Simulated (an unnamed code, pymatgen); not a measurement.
# From a powder pattern to the unit cell

A single-phase powder gives the lines below with neutrons of λ = 1 Å. Its formula is LuSc3. Its calculated density is 5.00 g/cm³.

The pattern is calculated, not measured: kinematic powder neutron diffraction, constant wavelength, bound coherent scattering lengths of natural elements, Lorentz factor 1/(sin² θ cos θ), nuclear scattering alone (pymatgen; no thermal factor). Listed are lines of intensity 1 or more between 2° and 50°.

```tsv
2θ (°)	I
13.699	3.2
21.305	100.0
22.218	1.2
24.616	37.8
24.716	18.8
28.276	1.5
33.398	1.1
35.091	19.4
35.163	38.6
41.418	57.4
41.544	28.6
43.395	26.4
```

Q: What are the crystal system, the lattice parameters and the possible space groups?

The lines index on tetragonal axes, where 1/d² = (h² + k²)/a² + l²/c². Least squares over the listed lines gives 1/a² = 0.045440 and 1/c² = 0.011451 Å⁻².

| 2θ (°) | 1/d² obs | hkl | 1/d² calc |
| --- | --- | --- | --- |
| 13.699 | 0.05689 | 101 | 0.05689 |
| 21.305 | 0.13668 | 112 | 0.13668 |
| 22.218 | 0.14850 | 103 | 0.14850 |
| 24.616 | 0.18176 | 200 | 0.18176 |
| 24.716 | 0.18322 | 004 | 0.18321 |
| 28.276 | 0.23865 | 211 | 0.23865 |
| 33.398 | 0.33027 | 213 | 0.33026 |
| 35.091 | 0.36352 | 220 | 0.36352 |
| 35.163 | 0.36497 | 204 | 0.36497 |
| 41.418 | 0.50019 | 312 | 0.50020 |
| 41.544 | 0.50311 | 116 | 0.50311 |
| 43.395 | 0.54673 | 224 | 0.54673 |

Cell: a = 4.6912 Å, c = 9.3450 Å; volume 205.7 Å³.

All indices obey h+k+l=2n, so the lattice is body-centred (I). The space group sets no further condition on zones or rows. Absences alone leave I4, I-4, I4/m, I422, I4mm, I-4m2, I-42m and I4/mmm; intensities must choose among them. The listed lines don't settle it: they also obey conditions that the true group lacks (for one, hk0: k=2n; hhl: 2h+l=4n), since the lines that break them are weak, overlapped or out of range. Groups such as I4_1/amd, I4_1md, I-42d, I4_1/a, I4_1 and I4_122, each with conditions of its own, can't be excluded from this list.

Z = ρV/(1.6605 M) = 5.00 × 205.7/(1.6605 × 309.83) = 2.00, so Z = 2.

Structure used (LuSc₃, I4/mmm (no. 139)):

| site | atom | x | y | z |
| --- | --- | --- | --- | --- |
| 2a | Lu | 0 | 0 | 0 |
| 2b | Sc | 1/2 | 1/2 | 0 |
| 4d | Sc | 1/2 | 0 | 1/4 |

The structure is made up (other elements in a known structure type) and was relaxed with DFT (PBE) in that symmetry; it need not be stable.

Wall times of the underlying runs (LuSc3), all on 4 threads of Arm Neoverse V2, shared host:

| program | run | level | atoms | k-mesh | cutoff | wall time |
| --- | --- | --- | --- | --- | --- | --- |
| pymatgen | neutron powder pattern | – | – | – | – | 1.2 s |
| unnamed code | cell relaxation | PBE | 4 | 8×8×8 | 420 eV | 18 s |

[Logs are printed without paths, hosts, clocks, repeated set-up lines and the standing remarks that a program may print on its own settings, such as how far it seeks lower states.]

[A formula made up here can match a known compound.]
